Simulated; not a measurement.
## K2BrCl (Br on 50 % of the Cl sites, one arrangement): unfolded bands

Aim: the bands of K2BrCl (Br on 50 % of the Cl sites, one arrangement) unfolded onto the small cell's zone, to see what the second element does to them.

Method: DFT, LDA, plane-wave PAW, default files, scalar-relativistic.

The structure was built from a prototype and need not be the compound's stable phase.

## (1) Set-up

The structure is orthorhombic, space group Imma (No. 74). Conventional cell: a = 9.117 Å, b = 12.893 Å, c = 9.117 Å, α = 90.00°, β = 90.00°, γ = 90.00°. Nearest to K lie 4 Cl at 3.22 Å and 2 Br at 3.22 Å. Nearest to K lie 3 Br at 3.22 Å and 3 Cl at 3.22 Å. Nearest to K lie 2 Cl at 3.22 Å and 4 Br at 3.22 Å. Nearest to Br lie 6 K at 3.22 Å. Cl has 6 K at 3.22 Å nearest. Br has 6 K at 3.22 Å nearest. It derives from KCl. How the cell was made: substitutional alloy; site: Cl; solute: Br; fraction 0.5; sites picked by the rule 'random', which a small cell need not show; lattice typed at the start. Farther neighbours and most contacts between anions are not listed.

Coordinates:

```cif
data_structure
_symmetry_space_group_name_H-M 'P 1'
_symmetry_Int_Tables_number 1
_cell_length_a 9.1167
_cell_length_b 9.1167
_cell_length_c 9.1167
_cell_angle_alpha 60.000
_cell_angle_beta 120.000
_cell_angle_gamma 120.000
_cell_volume 535.79
loop_
_atom_site_label
_atom_site_type_symbol
_atom_site_fract_x
_atom_site_fract_y
_atom_site_fract_z
_atom_site_occupancy
K1 K 0.50000 0.00000 0.00000 1
K2 K 0.50000 0.50000 0.00000 1
K3 K 0.50000 0.00000 0.50000 1
K4 K 0.50000 0.50000 0.50000 1
K5 K 0.00000 0.00000 0.00000 1
K6 K 0.00000 0.50000 0.00000 1
K7 K 0.00000 0.00000 0.50000 1
K8 K 0.00000 0.50000 0.50000 1
Br9 Br 0.25000 0.25000 0.25000 1
Cl10 Cl 0.25000 0.75000 0.25000 1
Br11 Br 0.25000 0.25000 0.75000 1
Cl12 Cl 0.25000 0.75000 0.75000 1
Cl13 Cl 0.75000 0.25000 0.25000 1
Cl14 Cl 0.75000 0.75000 0.25000 1
Br15 Br 0.75000 0.25000 0.75000 1
Br16 Br 0.75000 0.75000 0.75000 1
```

## (2) Relaxation

Atoms near a foreign or missing neighbour move off the ideal sites, so they are relaxed first.

Contents of input.yaml:

```yaml
crystal:
  lattice:
    - [0.0, -6.44647, -6.44647]
    - [6.44647, 6.44647, 0.0]
    - [6.44647, 0.0, 6.44647]
  atoms:
    - { symbol: K, position: [0.5, 0.0, 0.0] }
    - { symbol: K, position: [0.5, 0.5, 0.0] }
    - { symbol: K, position: [0.5, 0.0, 0.5] }
    - { symbol: K, position: [0.5, 0.5, 0.5] }
    - { symbol: K, position: [0.0, 0.0, 0.0] }
    - { symbol: K, position: [0.0, 0.5, 0.0] }
    - { symbol: K, position: [0.0, 0.0, 0.5] }
    - { symbol: K, position: [0.0, 0.5, 0.5] }
    - { symbol: Br, position: [0.25, 0.25, 0.25] }
    - { symbol: Cl, position: [0.25, 0.75, 0.25] }
    - { symbol: Br, position: [0.25, 0.25, 0.75] }
    - { symbol: Cl, position: [0.25, 0.75, 0.75] }
    - { symbol: Cl, position: [0.75, 0.25, 0.25] }
    - { symbol: Cl, position: [0.75, 0.75, 0.25] }
    - { symbol: Br, position: [0.75, 0.25, 0.75] }
    - { symbol: Br, position: [0.75, 0.75, 0.75] }
kpoints:
  mp_grid: { grid: [4, 4, 4] }
scf:
  occupations: { method: fermi_dirac, width: 0.02 }
  n_extra_bands: 13
hamiltonian:
  xc: lda
  pseudopotentials: { kind: paw }
output:
  forces: true
relax:
  f_tol: 0.04
  max_steps: 40
```

Command:

```sh
> dft run input.yaml --threads 4 --pin off --max-ram 12288MiB --backend cpu --events-out ev --progress --plain --runs-dir out
```

Numbers of over 12 decimals in the logs are rounded to 6 here.

The log of the run:

```text
scf.n_extra_bands = 13 over 64 filled bands (N_el = 128.0): the run solves 77 bands
Engine: dft, x86_64-unknown-linux-gnu
Pseudopotentials: kind: paw
Pseudopotential: K, paw, valence charge 9, recommended cutoff 420 eV (normal), K.paw
Pseudopotential: Br, paw, valence charge 7, recommended cutoff 420 eV (normal), Br.paw
Pseudopotential: Cl, paw, valence charge 7, recommended cutoff 420 eV (normal), Cl.paw
Functional definition: SPW92
  exchange = slater_x
  correlation = pw_c
Crystal: 16 atoms, lattice volume = 535.792 Å³
Basis set: ecut = 420 eV, 10489 PW (Γ)
Bands: 77, of which v1, the nominal top of the filled ones, is band 64 counted from 1 (63 counted from 0)
Symmetry: 8 space group operations
Space group: Imma (ITA 74), of the structure as read, at distance tolerance 8.1e-5 Å
k-points: 18 of 64
Non-local potential: K, projectors of the file, l = 0: 3, l = 1: 2, l = 2: 2
Non-local potential: Br, projectors of the file, l = 0: 2, l = 1: 2, l = 2: 2
Non-local potential: Cl, projectors of the file, l = 0: 2, l = 1: 2, l = 2: 2
PAW form: soft (Blöchl's): semilocal exchange-correlation on the pseudo side does not see the compensation charge
PAW frozen core: K, regenerated for the run's functional, and the local potential with it (the file was generated under x = pbe(κ = 0.804, μ = 0.219515), c = pbe(β = 0.066725))
PAW frozen core: Br, regenerated for the run's functional, and the local potential with it (the file was generated under x = pbe(κ = 0.804, μ = 0.219515), c = pbe(β = 0.066725))
PAW frozen core: Cl, regenerated for the run's functional, and the local potential with it (the file was generated under x = pbe(κ = 0.804, μ = 0.219515), c = pbe(β = 0.066725))
PAW one-centre angular grid: K, 110 points (default); XC on 64 Gauss nodes
PAW one-centre angular grid: Br, 110 points (default); XC on 64 Gauss nodes
PAW one-centre angular grid: Cl, 110 points (default); XC on 64 Gauss nodes
Initial density: superposition of atomic densities (neutral atoms: chi_scale 0, normalization atom), corrected by the library's trained network
Initial wavefunctions: pseudopotential atomic-orbital guess
Functional: x = slater, c = lda
SCF iter   1: F=—  HF=-26951.295838 eV  |F-HF|=—  |Δ(HF+E_count)|=         —  Δρ=5.52e-3  dr2=1.44e-1  ethr=1.77e-3  ⟨swp⟩=7.4  Hψ=6337  notcnv=0  defer=32
preconditioner: auto → Resta (q_TF=auto, 2.149 Å⁻¹)  ε∞=2.6  [insulator: Δε(μ)=4.284 eV  Ē_g=13.342 eV  σ=0.020 eV  W_gap=1.00  n_scr=88 (ndim 8)  ℏωp=17.0 eV  f_vac=0.072  D(μ)=0.00/eV (n_scr^D=0)  ε∞_Penn≈2.6]
SCF iter   2: F=—  HF=-26951.256042 eV  |F-HF|=—  |Δ(HF+E_count)|=   3.98e-2  Δρ=2.80e-3  dr2=2.84e-2  ethr=1.12e-4  ⟨swp⟩=2.6  Hψ=2069  notcnv=0  defer=113
SCF iter   3: F=—  HF=-26951.247521 eV  |F-HF|=—  |Δ(HF+E_count)|=   8.52e-3  Δρ=5.07e-4  dr2=1.50e-3  ethr=2.22e-5  ⟨swp⟩=1.9  Hψ=2016  notcnv=0  defer=113
SCF iter   4: F=—  HF=-26951.247350 eV  |F-HF|=—  |Δ(HF+E_count)|=   1.72e-4  Δρ=9.66e-5  dr2=4.18e-5  ethr=1.17e-6  ⟨swp⟩=2.0  Hψ=1637  notcnv=0  defer=113
iter 5 did not close the SCF: its close was put off for the readings that it lacked (scf_convergence_deferred on its scf_iter line)
SCF iter   5: F=-26951.247388 eV  HF=-26951.247386 eV  |F-HF|=2.00e-6  |Δ(HF+E_count)|=   3.62e-5  Δρ=2.05e-5  dr2=2.20e-6  ethr=3.27e-8  ⟨swp⟩=2.0  Hψ=1687  notcnv=0  defer=113
SCF iter   6: F=-26951.247388 eV  HF=-26951.247388 eV  |F-HF|=7.21e-8  |Δ(HF+E_count)|=   2.22e-6  Δρ=3.13e-6  dr2=5.51e-8  ethr=1.72e-9  ⟨swp⟩=1.4  Hψ=3832  notcnv=0
SCF 1 converged in 6 iterations: F = -26951.247388 eV  dr2 = 5.51e-8
  greatest PAW one-centre occupation: 0.985 electrons in one spin orbital (limit 2), on the K atom at site 4 (counted from 0), in its partial waves of l = 0
relax step   1: F+E_penalty+E_count = -26951.24738797 eV  Δ(F+E_penalty+E_count) = +0.000e0 eV  max|allowed force component| = 1.424e-1 eV/Å  Δτ_max = 0.0000 Å  (6 SCF iters, dr2 threshold 4.00e-5 eV, accepted)
Initial density: handed on by an earlier stage of this run
Initial wavefunctions: those handed on with the density
iter 1 solved again at ethr=5.15e-5 eV; its pass at ethr=3.10e-3 eV (dr2=6.60e-2 eV) is discarded
SCF iter   1: F=—  HF=-26951.319123 eV  |F-HF|=—  |Δ(HF+E_count)|=         —  Δρ=3.18e-3  dr2=7.39e-2  ethr=5.15e-5  ⟨swp⟩=2.6  Hψ=4554  notcnv=0  defer=122
preconditioner: auto → Resta (q_TF=auto, 2.149 Å⁻¹)  ε∞=2.6  [insulator: Δε(μ)=4.187 eV  Ē_g=13.403 eV  σ=0.020 eV  W_gap=1.00  n_scr=88 (ndim 8)  ℏωp=17.0 eV  f_vac=0.062  D(μ)=0.00/eV (n_scr^D=0)  ε∞_Penn≈2.6]
SCF iter   2: F=—  HF=-26951.293148 eV  |F-HF|=—  |Δ(HF+E_count)|=   2.60e-2  Δρ=8.36e-4  dr2=6.96e-3  ethr=5.15e-5  ⟨swp⟩=2.6  Hψ=2264  notcnv=0  defer=122
SCF iter   3: F=—  HF=-26951.291063 eV  |F-HF|=—  |Δ(HF+E_count)|=   2.08e-3  Δρ=2.75e-4  dr2=3.25e-4  ethr=5.43e-6  ⟨swp⟩=2.1  Hψ=2190  notcnv=0  defer=122
SCF iter   4: F=—  HF=-26951.291024 eV  |F-HF|=—  |Δ(HF+E_count)|=   3.94e-5  Δρ=2.18e-5  dr2=4.69e-6  ethr=2.54e-7  ⟨swp⟩=2.2  Hψ=2274  notcnv=0  defer=122
SCF iter   5: F=—  HF=-26951.290304 eV  |F-HF|=—  |Δ(HF+E_count)|=   7.20e-4  Δρ=6.58e-6  dr2=2.57e-7  ethr=3.66e-9  ⟨swp⟩=2.0  Hψ=2245  notcnv=0  defer=122
SCF iter   6: F=-26951.290304 eV  HF=-26951.290304 eV  |F-HF|=2.26e-8  |Δ(HF+E_count)|=   1.39e-8  Δρ=2.10e-6  dr2=3.24e-8  ethr=7.81e-11  ⟨swp⟩=4.6  Hψ=4473  notcnv=0
SCF 2 converged in 6 iterations: F = -26951.290304 eV  dr2 = 3.24e-8
relax step   2: F+E_penalty+E_count = -26951.29030360 eV  Δ(F+E_penalty+E_count) = -4.292e-2 eV  max|allowed force component| = 1.294e-2 eV/Å  Δτ_max = 0.0661 Å  (6 SCF iters, accepted)
SCF converged after 6 iterations
Free energy (F): -26951.290304 eV
Harris-Foulkes:  -26951.290304 eV  (|F-HF|=2.26e-8)
Internal energy: -26951.290304 eV  (E = F + TS)
E sigma→0 (E₀):  -26951.290304 eV
Fermi energy:    2.957646 eV
--- Per-component energies (eV) ---
  E_band       = -1085.607836
  E_kinetic    = 3210.086497
  E_local      = -6729.347479  (includes V_loc(G=0)·N_el)
  E_nonlocal   = 530.318886
  E_hartree    = 2202.181333
  E_xc         = -2534.522515
  E_vxc        = -2216.205106  (∫ρ·V_xc dr)
  E_paw        = -17084.697436  (= ΣΔE_a)
  E_vpaw       = -284.820930  (= ΣTr[D̂ρ^β])
  E_aug_tail   = 0.000366  (compensation charges beyond the density's cutoff)
  E_ewald      = -6548.957967
  E_core_change = 3.648012  (= ΣΔE_core)
  E_smearing   = -0.000000  (= −TS)
  E_closure    = -0.000000  (closes the sum)
  Σ components = -26951.290304   (vs F -26951.290304, Δ=0.00e0)
--- Forces (eV/Å), atoms counted from 1 ---
  atom   1  K      0.00000000    -0.00848567     0.00848567
  atom   2  K      0.01103593    -0.00000000     0.00000000
  atom   3  K     -0.01103593     0.00000000     0.00000000
  atom   4  K      0.00000000     0.01294399    -0.01294399
  atom   5  K      0.00000000    -0.01294399     0.01294399
  atom   6  K      0.01103593    -0.00000000    -0.00000000
  atom   7  K     -0.01103593     0.00000000    -0.00000000
  atom   8  K      0.00000000     0.00848567    -0.00848567
  atom   9  Br     0.00000000    -0.00000000    -0.00000000
  atom  10  Cl    -0.00000000     0.00000000     0.00000000
  atom  11  Br     0.00000000     0.00000000     0.00000000
  atom  12  Cl     0.00000000     0.00000000    -0.00000000
  atom  13  Cl     0.00000000    -0.00000000     0.00000000
  atom  14  Cl    -0.00000000     0.00000000     0.00000000
  atom  15  Br     0.00000000     0.00000000     0.00000000
  atom  16  Br     0.00000000     0.00000000     0.00000000
  max |Σ_I F_I| component: 3.47e-18 eV/Å
--- Relaxed structure (2 steps of the walk, 2 accepted, 0 SCFs on fresh bases) ---
  F+E_penalty+E_count = -26951.29030360 eV   max|allowed force component| = 1.294e-2 eV/Å
  atoms:
    - { symbol: K, position: [0.500000, -0.00724953, 0.00724953] }
    - { symbol: K, position: [0.503624, 0.503624, 0.00362444] }
    - { symbol: K, position: [0.496376, -0.00362444, 0.496376] }
    - { symbol: K, position: [0.500000, 0.507248, 0.492752] }
    - { symbol: K, position: [4.336808689942018e-19, -0.00724756, 0.00724756] }
    - { symbol: K, position: [0.00362444, 0.503624, 0.00362444] }
    - { symbol: K, position: [-0.00362444, -0.00362444, 0.496376] }
    - { symbol: K, position: [0.0, 0.507250, 0.492750] }
    - { symbol: Br, position: [0.250000, 0.250000, 0.250000] }
    - { symbol: Cl, position: [0.250000, 0.75, 0.250000] }
    - { symbol: Br, position: [0.250000, 0.250000, 0.75] }
    - { symbol: Cl, position: [0.25, 0.75, 0.75] }
    - { symbol: Cl, position: [0.75, 0.250000, 0.25] }
    - { symbol: Cl, position: [0.75, 0.75, 0.250000] }
    - { symbol: Br, position: [0.75, 0.250000, 0.75] }
    - { symbol: Br, position: [0.75, 0.75, 0.75] }
```

It took 26 s on 4 threads of Intel Xeon Platinum 8259CL at 2.50GHz (Skylake/Cascade Lake), shared host; peak memory 1.6 GiB.

Relaxation path:

| step | energy less that of the first step (eV) | largest force component (eV/Å) |
| --- | --- | --- |
| 1 | 0.0000 | 0.1424 |
| 2 | -0.0429 | 0.0129 |

Forces are held to the 8 operations that the run works with; a distortion that breaks them can't arise in this run.

The atoms that moved most (Å):

| atom | dx | dy | dz | length |
| --- | --- | --- | --- | --- |
| K1 | 0.000 | -0.047 | 0.047 | 0.066 |
| K8 | 0.000 | 0.047 | -0.047 | 0.066 |
| K5 | 0.000 | -0.047 | 0.047 | 0.066 |
| K4 | 0.000 | 0.047 | -0.047 | 0.066 |
| K7 | -0.047 | 0.000 | 0.000 | 0.047 |
| K3 | -0.047 | 0.000 | 0.000 | 0.047 |
| K2 | 0.047 | 0.000 | 0.000 | 0.047 |
| K6 | 0.047 | 0.000 | 0.000 | 0.047 |

This step gave:

| Property | Result |
| --- | --- |
| free energy | -26951.2903 eV |
| Fermi energy | 2.958 eV |
| gap by band count | 4.248 eV |
| symmetry operations | 8 |

The relaxation ends 2.7 meV an atom lower, with a largest force component of 0.013 eV/Å.

## (3) Unfolding onto the small cell

The supercell folds the bands of 8 small cells together. Projecting each state on the small cell's wave vectors undoes that and gives the initial-state part of what angle-resolved photoemission maps, without matrix elements.

Contents of input.yaml:

```yaml
crystal:
  lattice:
    - [0.0, -6.44647, -6.44647]
    - [6.44647, 6.44647, 0.0]
    - [6.44647, 0.0, 6.44647]
  atoms:
    - { symbol: K, position: [0.5, -0.0072495252, 0.0072495252] }
    - { symbol: K, position: [0.5036244365, 0.5036244365, 0.0036244365] }
    - { symbol: K, position: [0.4963755635, -0.0036244365, 0.4963755635] }
    - { symbol: K, position: [0.5, 0.5072475628, 0.4927524372] }
    - { symbol: K, position: [0.0, -0.0072475628, 0.0072475628] }
    - { symbol: K, position: [0.0036244365, 0.5036244365, 0.0036244365] }
    - { symbol: K, position: [-0.0036244365, -0.0036244365, 0.4963755635] }
    - { symbol: K, position: [0.0, 0.5072495252, 0.4927504748] }
    - { symbol: Br, position: [0.25, 0.25, 0.25] }
    - { symbol: Cl, position: [0.25, 0.75, 0.25] }
    - { symbol: Br, position: [0.25, 0.25, 0.75] }
    - { symbol: Cl, position: [0.25, 0.75, 0.75] }
    - { symbol: Cl, position: [0.75, 0.25, 0.25] }
    - { symbol: Cl, position: [0.75, 0.75, 0.25] }
    - { symbol: Br, position: [0.75, 0.25, 0.75] }
    - { symbol: Br, position: [0.75, 0.75, 0.75] }
kpoints:
  mp_grid: { grid: [4, 4, 4] }
scf:
  occupations: { method: fermi_dirac, width: 0.02 }
  n_extra_bands: 27
hamiltonian:
  xc: lda
  pseudopotentials: { kind: paw }
output:
  forces: true
  stress: true
  efg: { contact_densities: true }
  dos:
    projected: true
    de: 0.05
    e_range: [-30, 12]
    method: { smearing: { sigma: 0.1, scheme: gaussian } }
  eigenstates:
    kpoints:
      - [0.0, 0.0, 0.0]
      - [-0.1, 0.1, 0.0]
      - [-0.2, 0.2, 0.0]
      - [-0.3, 0.3, 0.0]
      - [-0.4, 0.4, 0.0]
      - [-0.5, 0.5, 0.0]
      # [... 31 more points ...]
      - [0.0, 0.25, 0.25]
      - [0.0, 0.125, 0.125]
    e_range: [-9.0, 7.0]
    unfold: { supercell_matrix: [[-2, 0, 0], [0, 0, 2], [0, 2, 0]] }
```

The log of the run:

```text
[...]
Crystal: 16 atoms, lattice volume = 535.792 Å³
Basis set: ecut = 420 eV, 10489 PW (Γ)
Bands: 91, of which v1, the nominal top of the filled ones, is band 64 counted from 1 (63 counted from 0)
Symmetry: 8 space group operations
[...]
k-points: 18 of 64
[...]
SCF iter   1: F=—  HF=-26951.339689 eV  |F-HF|=—  |Δ(HF+E_count)|=         —  Δρ=5.54e-3  dr2=1.46e-1  ethr=1.77e-3  ⟨swp⟩=7.4  Hψ=8332  notcnv=0  defer=208
[...]
SCF iter   6: F=-26951.290304 eV  HF=-26951.290304 eV  |F-HF|=5.43e-8  |Δ(HF+E_count)|=   2.23e-6  Δρ=2.63e-6  dr2=3.62e-8  ethr=7.81e-11  ⟨swp⟩=24.8  Hψ=13824  notcnv=0
SCF 1 converged in 6 iterations: F = -26951.290304 eV  dr2 = 3.62e-8
[...]
NSCF: frozen V_eff on 39 k-points
SCF converged after 6 iterations
Free energy (F): -26951.290304 eV
[...]
Internal energy: -26951.290304 eV  (E = F + TS)
E sigma→0 (E₀):  -26951.290304 eV
Fermi energy:    2.957665 eV
[...]
--- Forces (eV/Å), atoms counted from 1 ---
  atom   1  K      0.00000000    -0.00848047     0.00848047
  atom   2  K      0.01103437    -0.00000000    -0.00000000
  atom   3  K     -0.01103437     0.00000000     0.00000000
  atom   4  K      0.00000000     0.01294873    -0.01294873
  atom   5  K      0.00000000    -0.01294873     0.01294873
  atom   6  K      0.01103437    -0.00000000    -0.00000000
  atom   7  K     -0.01103437     0.00000000    -0.00000000
  atom   8  K      0.00000000     0.00848047    -0.00848047
  atom   9  Br    -0.00000000     0.00000000    -0.00000000
  atom  10  Cl    -0.00000000    -0.00000000     0.00000000
  atom  11  Br     0.00000000     0.00000000     0.00000000
  atom  12  Cl     0.00000000     0.00000000     0.00000000
  atom  13  Cl    -0.00000000     0.00000000     0.00000000
  atom  14  Cl    -0.00000000     0.00000000     0.00000000
  atom  15  Br     0.00000000     0.00000000     0.00000000
  atom  16  Br     0.00000000     0.00000000     0.00000000
  max |Σ_I F_I| component: 3.47e-18 eV/Å
--- Stress (GPa, compression-positive) ---
       -1.750816      -0.000000      -0.000000
       -0.000000      -1.750845      -0.005648
       -0.000000      -0.005648      -1.750845
  P = ⅓ Tr σ = -1.7508 GPa (-17.508 kbar)
--- PAW observables at the nuclei: V_zz in 10²¹ V/m², potentials from the cell's mean, atoms counted from 1 ---
  atom   1  K  V_zz =    +0.117117   η = 0.2198   by run symmetry: allowed
            electrostatic potential = -2062.644653 V   contact ρ = 34516.592463 e/Å³
  atom   2  K  V_zz =    -0.185238   η = 0.9574   by run symmetry: allowed
            electrostatic potential = -2062.656090 V   contact ρ = 34516.692374 e/Å³
  atom   3  K  V_zz =    -0.185238   η = 0.9574   by run symmetry: allowed
            electrostatic potential = -2062.656090 V   contact ρ = 34516.692374 e/Å³
  atom   4  K  V_zz =    -0.127316   η = 0.2038   by run symmetry: allowed
            electrostatic potential = -2062.660162 V   contact ρ = 34516.777036 e/Å³
  atom   5  K  V_zz =    -0.127316   η = 0.2038   by run symmetry: allowed
            electrostatic potential = -2062.660162 V   contact ρ = 34516.777036 e/Å³
  atom   6  K  V_zz =    -0.185238   η = 0.9574   by run symmetry: allowed
            electrostatic potential = -2062.656090 V   contact ρ = 34516.692374 e/Å³
  atom   7  K  V_zz =    -0.185238   η = 0.9574   by run symmetry: allowed
            electrostatic potential = -2062.656090 V   contact ρ = 34516.692374 e/Å³
  atom   8  K  V_zz =    +0.117117   η = 0.2198   by run symmetry: allowed
            electrostatic potential = -2062.644653 V   contact ρ = 34516.592463 e/Å³
  atom   9  Br V_zz =    +0.797011   η = 0.9774   by run symmetry: allowed
            electrostatic potential = -4904.561263 V   contact ρ = 291859.241612 e/Å³
  atom  10  Cl V_zz =    +0.259093   η = 0.9795   by run symmetry: allowed
            electrostatic potential = -1773.021163 V   contact ρ = 23904.219913 e/Å³
  atom  11  Br V_zz =    +0.575794   η = 0.9754   by run symmetry: allowed
            electrostatic potential = -4904.677912 V   contact ρ = 291859.575785 e/Å³
  atom  12  Cl V_zz =    +0.373017   η = 0.9703   by run symmetry: allowed
            electrostatic potential = -1773.157901 V   contact ρ = 23904.353689 e/Å³
  atom  13  Cl V_zz =    +0.373017   η = 0.9703   by run symmetry: allowed
            electrostatic potential = -1773.157901 V   contact ρ = 23904.353689 e/Å³
  atom  14  Cl V_zz =    +0.259093   η = 0.9795   by run symmetry: allowed
            electrostatic potential = -1773.021163 V   contact ρ = 23904.219913 e/Å³
  atom  15  Br V_zz =    +0.575794   η = 0.9754   by run symmetry: allowed
            electrostatic potential = -4904.677912 V   contact ρ = 291859.575785 e/Å³
  atom  16  Br V_zz =    +0.797011   η = 0.9774   by run symmetry: allowed
            electrostatic potential = -4904.561263 V   contact ρ = 291859.241612 e/Å³
--- Band table (eV; the first three rows and the last of 18) ---
  k-point 0: bands = [... 60 lower, 0.6008, 0.7569, 0.7913, 0.8226, 5.0708, 6.5477, 6.5488, 6.5528, ... 23 higher]
  k-point 1: bands = [... 60 lower, 0.5654, 0.5923, 0.7399, 0.7882, 5.4703, 6.7944, 6.8036, 6.8143, ... 23 higher]
  k-point 2: bands = [... 60 lower, 0.4763, 0.5874, 0.6911, 0.7517, 6.3445, 6.3759, 7.3245, 7.3270, ... 23 higher]
  k-point 17: bands = [... 60 lower, 0.5705, 0.5705, 0.6269, 0.6269, 6.8923, 6.8923, 6.9448, 6.9448, ... 23 higher]
```

Elapsed: 48 s, on 4 threads; peak memory 2.2 GiB.

In the SCF lines HF is the Harris–Foulkes energy and dr2 the Hartree energy of the density residual, in eV; the loop may stop once dr2 is under the threshold and the program's other checks hold. Hψ counts applications of the Hamiltonian.

Numbers from this step:

```yaml
pressure: -1.751 GPa
gap_on_the_k_mesh: 4.248 eV
zero_of_energy: valence-band maximum
share_of_occupied_states_in_no_projected_shell: 0.0038 of the occupied states in the window
```

A(k,E), total over k along the path and E. Zero: valence-band maximum.

Ten even steps from '0' (0.00 eV⁻¹) to '9' (3.28 eV⁻¹), each cell a mean:
```
777500001453245677756100023220
984000002323202699862333321420
233001331003433332332000256213
001352001331120000000333100220
000223332000013000013000000013
003100000000000200120000000000
330000000000000033200000000000
000000000000000000000000000000
000000000000000000000000000000
000000000000000000000000000000
000000000000000000000000000000
000000000000000000000000000000
875443222111123688753211110112
235666788998776532366666789988
000011111112321000002333321111
000000000000000000000000000000
000000000000000000000000000000
000000000000000000000000000000
000000000000000000000000000000
000000000000000000000000000000
000000000000000000000000000000
000000000000000000000000000000
```
Columns: k along the path (Å⁻¹) from 0 to 4.37 (not evenly spaced); rows upwards: E (eV) from -6.57 to 8.84.

(Part 1 of 2 ends here.)

[Logs are printed without paths, hosts, clocks, repeated set-up lines and the standing remarks that a program may print on its own settings, such as how far it seeks lower states.]

[Hosts, paths, dates, database ids (printed as entryN), source tags and the programs' standing remarks are cut or masked in the printed files.]

[Maps of the electrostatic potential energy from the program leave out the sawtooth potential of an applied field or a dipole correction, so their vacuum need not be flat; work functions include it.]
